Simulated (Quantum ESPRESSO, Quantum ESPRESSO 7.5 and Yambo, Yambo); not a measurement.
# CdCl2 (1T monolayer): one start, several treatments of the self-energy

Wanted: the gap of CdCl2 (1T monolayer) under several approximations, with cost.

Main program and level: Quantum ESPRESSO 7.5 and Yambo 5.3.0; PBE and many-body steps on it, plane waves.

## Step 1: Starting point

The cell holds 3 atoms: 1 Cd and 2 Cl. Its edges and angles: a = 3.905 Å, b = 3.905 Å, c = 15.000 Å, α = 90.0°, β = 90.0°, γ = 120.0°. Vacuum lies along c.

The structure was relaxed with PBE. The runs that relaxed it are not among those shown.

## Step 2: Empty states on the mesh, 6×6×1 mesh, 280 bands

This step: Quantum ESPRESSO 7.5; DFT, PBE, plane waves, norm-conserving pseudopotentials.

The sums over transitions need many empty states on a uniform mesh; this step solves for them.

The input, pw.in:

```
&control
  calculation = 'nscf'
  prefix = 'x'
  outdir = 'o'
  pseudo_dir = 'pseudo'
/
&system
  ibrav = 0
  nat = 3
  ntyp = 2
  ecutwfc = 94.0
  nbnd = 280
  force_symmorphic = .true.
/
&electrons
  conv_thr = 1e-9
  electron_maxstep = 80
  diago_full_acc = .true.
  diago_thr_init = 5e-6
/
ATOMIC_SPECIES
  Cd 112.41 Cd.upf
  Cl 35.45 Cl.upf
CELL_PARAMETERS angstrom
  3.9047437876 0.0000000001 0.0000000000
  -1.9523718939 3.3816073153 0.0000000000
  0.0000000000 0.0000000000 15.0000000000
ATOMIC_POSITIONS crystal
  Cd 0.0000000000 0.0000000000 0.5000000000
  Cl 0.3333333333 0.6666666667 0.5957661243
  Cl 0.6666666667 0.3333333333 0.4042338757
K_POINTS automatic
  6 6 1 0 0 0
```

The run is started by

```sh
OMP_NUM_THREADS=1 mpirun -n 4 pw.x -nk 4 -in pw.in > pw.out
```

Output:

```text
Program PWSCF v.7.5 starts

     This program is part of the open-source Quantum ESPRESSO suite
     for quantum simulation of materials; please cite
         "P. Giannozzi et al., J. Phys.:Condens. Matter 21 395502 (2009);
         "P. Giannozzi et al., J. Phys.:Condens. Matter 29 465901 (2017);
         "P. Giannozzi et al., J. Chem. Phys. 152 154105 (2020);
     in publications or presentations arising from this work. More details at

     Atomic positions and unit cell read from directory:
     o/x.save/

     Message from routine setup:
[...]
k =-0.0000 0.3849 0.0000 ( 20584 PWs)   bands (ev):

[...]
[... 23 further rows ...]
    66.5505  66.5572  66.9206  67.1131  67.1269  67.5660  67.5956  67.6653
    68.0042  68.0346  68.3075  68.5488  68.6272  68.9021  68.9467  68.9663

          k = 0.0000-0.5774 0.0000 ( 20568 PWs)   bands (ev):

     [... further k-points ...]

     highest occupied, lowest unoccupied level (ev):    -3.5903    0.3131

     XML data file, pseudopotentials, collected wavefunctions

=------------------------------------------------------------------------------=
   JOB DONE.
=------------------------------------------------------------------------------=
```

It took 3 min on 4 MPI ranks of Arm Neoverse V1, shared host; peak memory 2.2 GiB.

This step gave:

```
gap                                                           : 3.903 eV
k of the valence top                                          : 0, 0, 0
k of the conduction bottom                                    : 0, 0, 0
least direct gap                                              : 3.903 eV
k points computed                                             : 7
lowest point of the top converged band, above the valence top : 70.5455 eV
```

On this mesh the gap is 3.903 eV.

The density comes from a self-consistent run that is not shown.

## Step 3: Conversion and set-up

This step: Yambo 5.3.0; conversion and set-up on PBE, plane waves, norm-conserving pseudopotentials.

The states are converted to the many-body program's format and the q mesh is built.

The run is started by

```sh
(cd o/x.save; p2y > p2y.log; mv SAVE ../..); yambo > setup.log
```

Output:

```text
 Yambo, version 5.3.0

 [02] CORE Variables Setup
 =========================

  [02.01] Unit cells
  ==================

  Cell kind             :  HCP
  Atoms in the cell     :  Cd  Cl
  number of Cd atoms    :  1
  number of Cl atoms    :  2

  List of atomic masses
  Mass of Cd    :  112.4100
  Mass of Cl    :  35.45000

  List of atomic coordinates    : [cc]
  Cd1       :   0.00000   0.00000  14.17295  order 1
  Cl1       : -0.49493E-09   4.2602       16.888      order 2
  Cl2       :   3.68945   2.13010  11.45837  order 3

[...]
BZ  Q-points                                      :   36

 K/Q-points units:
 rlu = crystal or reduced units; cc = cartesian coordinates; iku = interal k-units

 Q [1]          [rlu]:  0.000000  0.000000  0.000000
 Q [2]          [rlu]: -0.19982E-16  0.16667       0.0000
 Q [3]          [rlu]: -0.39965E-16  0.33333       0.0000
 Q [4]          [rlu]:  0.59947E-16 -0.50000       0.0000
 Q [5]          [rlu]:  0.166667  0.166667  0.000000
 Q [6]          [rlu]:  0.166667  0.333333  0.000000
 Q [7]          [rlu]:  0.333333  0.333333  0.000000

  [03.01] X indexes
  =================

   [03.01.01] Sigma indexes
   ========================

 [06] Game Over & Game summary
```

## Step 4: G0W0, Godby-Needs plasmon pole

G0W0 replaces the xc potential by the self-energy, built once from these orbitals. Only a window of levels is corrected, while the sums run over the empty bands that the input names.

This step: G0W0 on PBE, plane waves, norm-conserving pseudopotentials.

The input, gw2.in:

```
HF_and_locXC
gw0
dyson
ppa
em1d
rim_cut
rim_w
RandQpts= 3000000
RandGvec= 100 RL
CUTGeo= "slab z"
RandGvecW= 9 RL
EXXRLvcs= 94 Ry
VXCRLvcs= 376 Ry
Chimod= "HARTREE"
% BndsRnXp
 1 | 139 |
%
NGsBlkXp= 9.5 Ry
% LongDrXp
 1 | 1 | 0 |
%
% GbndRnge
 1 | 139 |
%
DysSolver= "n"
ExtendOut
PPAPntXp= 27.21138 eV
% QPkrange
 1 | 1 | 16 | 19 |
%
```

The run is started by

```sh
OMP_NUM_THREADS=1 mpirun -n 4 yambo -F gw2.in -J gw2 -C gw2 > gw2.log
```

Output:

```text
 Yambo, version 5.3.0

 [02] CORE Variables Setup
 =========================

  [... cell, symmetries and grids as in the set-up ...]

  [02.05] Energies & Occupations
  ==============================

  [X] === General ===
  [X] Electronic Temperature                        :  0.000000  0.000000 [eV K]
  [X] Bosonic    Temperature                        :  0.000000  0.000000 [eV K]
  [X] Finite Temperature mode                       : no
  [X] El. density                                   :  0.17166E+24 [cm-3]
  [X] Fermi Level                                   : -3.590324 [eV]

  [X] === Gaps and Widths ===
  [X] Conduction Band Min                           :  3.903396 [eV]
  [X] Valence Band Max                              :  0.000000 [eV]
  [X] Filled Bands                                  :  17
  [X] Empty Bands                                   :   18  280
  [X] Direct Gap                                    :  3.903396 [eV]
  [X] Direct Gap localized at k                     :  1
  [X] Indirect Gap                                  :  3.903396 [eV]
  [X] Indirect Gap between kpts                     :  1  1
  [X] Last valence band width                       :  0.214934 [eV]
  [X] 1st conduction band width                     :  1.400817 [eV]

 [03] Transferred momenta grid and indexing
 ==========================================

 IBZ Q-points                                      :   7
 BZ  Q-points                                      :   36

 K/Q-points units:
 rlu = crystal or reduced units; cc = cartesian coordinates; iku = interal k-units

 Q [1]          [rlu]:  0.000000  0.000000  0.000000
 Q [2]          [rlu]: -0.19982E-16  0.16667       0.0000
 Q [3]          [rlu]: -0.39965E-16  0.33333       0.0000
 Q [4]          [rlu]:  0.59947E-16 -0.50000       0.0000
 Q [5]          [rlu]:  0.166667  0.166667  0.000000
 Q [6]          [rlu]:  0.166667  0.333333  0.000000
 Q [7]          [rlu]:  0.333333  0.333333  0.000000

 [04] Coloumb potential Random Integration (RIM)
 ===============================================

 Performing RIM of v_slab

  [04.01] RIM initialization
  ==========================

  * Diagonal components only detected *

  8 x (sBL volume)        :  0.041240 [a.u.]
  sBZ random points       :  3000000
  Points outside the sBZ  :  24000829
  RL volume               :  0.185582 [a.u.]
  Integrated volume       :  0.185576 [a.u.]

  [04.02] RIM integrals
  =====================

  Gamma point sphere radius             :  0.038478 [a.u.]
  Points outside the sphere             :  2398884
  [Int_sBZ(q=0) 1/q^2]*(Vol_sBZ)^(-1/3) =:  7.481087
                                 should be <:  7.795600

  Summary of Coulomb integrals for non-metallic bands |Q|[au] RIM/Bare

  Q [1] 0.100000E-4 0.959655 * Q [2] 0.163873 0.993951
  Q [5] 0.283836 1.023601 * Q [3] 0.327745 1.022738
  Q [6] 0.433566 1.017396 * Q [4] 0.491618 1.014567
  Q [7] 0.567672 1.011260
  Non-periodic chartesian directions : none
  Optical renormalization            :  28.34589 [au]
  Polarizability dimension           : length

 [05] Coloumb potential CutOffslab
 =================================

 Cut directionsZ
 Slab Cutoff:Z
 Symmetry test passed : yes

 [06] Dipoles
 ============

  [06.01] Setup: observables and procedures
  =========================================

  [WARNING] [x,Vnl] slows the Dipoles computation. To neglect it rename the ns.kb_pp file

 [07] Dynamic Dielectric Matrix (PPA)
 ====================================

 [WR./gw2//ndb.pp]---------------------------------------------------------------
  Brillouin Zone Q/K grids (IBZ/BZ)                :    7   36    7   36
  RL vectors                                       :  24237 [WF]
  Coulomb cutoff potential                         : slab z
  Electronic Temperature                           :  0.000000 [K]
  Bosonic    Temperature                           :  0.000000 [K]
  PPA    diel. fun.  energies                      : Perdew, Burke & Ernzerhof(X)+Perdew, Burke & Ernzerhof(C)
  wavefunctions                                    : Perdew, Burke & Ernzerhof(X)+Perdew, Burke & Ernzerhof(C)
  Global Gauge                                     : length
  X matrix size                                    :   761
  X band range                                     :    1  139
  X e/h energy range                               : -1.000000 -1.000000 [eV]
  X Time ordering                                  : R
  X Hxc Kernel                                     : HARTREE
  X Drude frequency                                :  0.000000  0.000000
  X poles                                          :  100.0000 [o/o]
  RL vectors in the sum                            :  24237
  [r,Vnl] included                                 : yes
  Field direction                                  :  0.707107E-5  0.707107E-5   0.00000
  BZ energy Double Grid                            : no
  BZ energy DbGd points                            : 0
  BZ Q point size factor                           : -1.000000
  X Optical Averaged directions                    : none

 [08] Local Exchange-Correlation + Non-Local Fock
 ================================================

 [VXC] Plane waves :  164551
 [EXS] Plane waves :  20607

 QP @ state[ 1 ] K range:  1  1
 QP @ state[ 1 ] b range:  16  19

 [xc] Functional : Perdew, Burke & Ernzerhof(X)+Perdew, Burke & Ernzerhof(C)
 [xc] LIBXC used to calculate xc functional
  PP Number of Atomic Species                      :  2
  NLCC RL compoments                               :  164551
  PP Number of Atomic Species                      :  2
  NLCC RL compoments                               :  164551

 [xc] E_xc :  -21.15709 [Ha]
      E_xc :  -42.31419 [Ry]

  Local XC kind (lXC) : Perdew, Burke & Ernzerhof(X)+Perdew, Burke & Ernzerhof(C)
  Non-Local XC kind (nlXC) : Hartree-Fock

  Corrections @ K [1] :  [eV]
 <16|nlXC|16> = -20.33684 -0.40962E-17 <16|lXC|16> = -16.08492 -0.94515E-32
 <17|nlXC|17> = -20.33684  0.10497E-16 <17|lXC|17> = -16.08492  0.37763E-15
 <18|nlXC|18> = -7.471636 -0.18808E-18 <18|lXC|18> = -11.55464  0.83765E-27
 <19|nlXC|19> = -4.500408 -0.14342E-17 <19|lXC|19> = -8.551510  0.94408E-16

 [09] Dyson equation: Newton solver
 ==================================

  [09.01] RIM-W interpolation
  ===========================

  [WARNING] RIM-W works only for 2D semiconductors with slab cutoff
  Found compatible q grid: 2D
  q_min[ 1 ]:  0.16667      0.13143E-11   0.0000     [rlu]
   0.166667  0.083333  0.000000 [iku]
  q_min[ 2 ]:  0.19982E-16  0.16667       0.0000     [rlu]
  -0.49286E-11  0.16667       0.0000     [iku]
  G-vectors :   9
  G-vectors loaded:   61
  Number of interpolated frequencies:  2

  Evaluating coefficients q = 0
  Evaluating coefficients q = 0

  [09.02] RIM-W integrals
  =======================

  8 x (sBL volume)        :  0.041240 [a.u.]
  sBZ random points       :  3000000
  Points outside the sBZ  :  24000829
  RL volume               :  0.185582 [a.u.]
  Integrated volume       :  0.185576 [a.u.]

  [09.03] RIM integrals
  =====================

  Comparison between head Wc = W - v averages: < Wc > [au] RIM-W/RIM

   < -Wc [Q = 1] > 0.151006E-1 0.878974E-5 * < -Wc [Q = 2] > 0.003604 0.003477
   < -Wc [Q = 3] > 0.748307E-3 0.737078E-3 * < -Wc [Q = 4] > 0.268630E-3 0.266107E-3
   < -Wc [Q = 5] > 0.001062 0.001044 * < -Wc [Q = 6] > 0.374654E-3 0.371267E-3
   < -Wc [Q = 7] > 0.186926E-3 0.186073E-3

  Comparison between head Wc = W - v averages: < Wc > [au] RIM-W/RIM

   < -Wc [G = 1,G`=0] > 0.151006E-1 0.878974E-5 * < -Wc [G = 2,G`=0] >-0.001320 0.000000
   < -Wc [G = 3,G`=0] >-0.001320 0.000000 * < -Wc [G = 4,G`=0] > 0.205856E-4  0.00000
   < -Wc [G = 5,G`=0] > 0.205889E-4  0.00000 * < -Wc [G = 6,G`=0] > 0.778030E-4  0.00000
   < -Wc [G = 7,G`=0] > 0.778010E-4  0.00000 * < -Wc [G = 8,G`=0] >-0.193246E-4  0.00000
   < -Wc [G = 9,G`=0] >-0.193248E-4  0.00000

 [10] G0W0 (W PPA)
 =================

 [  GW  ] Bands range     :    1  139
 [GW/PPA] G damping       :  0.100000 [eV]

 QP @ state[ 1 ] K range:  1  1
 QP @ state[ 1 ] b range:  16  19

  Sc/G bands                                       :    1  139
  Sc/G damping                                     :  0.100000 ev
  Sc bands terminator                              : no
  Sx RL components                                 :  20607

  QP @ state[ 1 ] K range                          :  1  1
  QP @ state[ 1 ] b range                          :  16  19
  GF energies kind                                 : Perdew, Burke & Ernzerhof(X)+Perdew, Burke & Ernzerhof(C)
  GF WF`s kind                                     : Perdew, Burke & Ernzerhof(X)+Perdew, Burke & Ernzerhof(C)
  Xs energies kind                                 : Perdew, Burke & Ernzerhof(X)+Perdew, Burke & Ernzerhof(C)
  Xs WF`s kind                                     : Perdew, Burke & Ernzerhof(X)+Perdew, Burke & Ernzerhof(C)

 [14] Game Over & Game summary
```

This step gave:

```
G0W0 gap on the points computed              : 6.747 eV
starting gap on the mesh                     : 3.903 eV
k of the valence top                         : 0, 0, 0
k of the conduction bottom                   : 0, 0, 0
least direct G0W0 gap on the computed points : 6.747 eV
Z at the valence top                         : 0.8035
Z at the conduction bottom                   : 0.8470
```

The gap on the mesh goes from 3.90 eV to 6.75 eV, a correction of +2.84 eV.

(Part 1 of 2 ends here.)

[Paths, hosts, dates, memory and timing lines, banners, echoed tables and standing remarks are left out of the program output.]

[Logs are printed without paths, hosts, clocks, repeated set-up lines and the standing remarks that a program may print on its own settings, such as how far it seeks lower states.]

[Runs of the session that timed out or met a known fault of the program may be left out.]

[Hosts, paths, dates, database ids (printed as entryN), source tags and the programs' standing remarks are cut or masked in the printed files.]
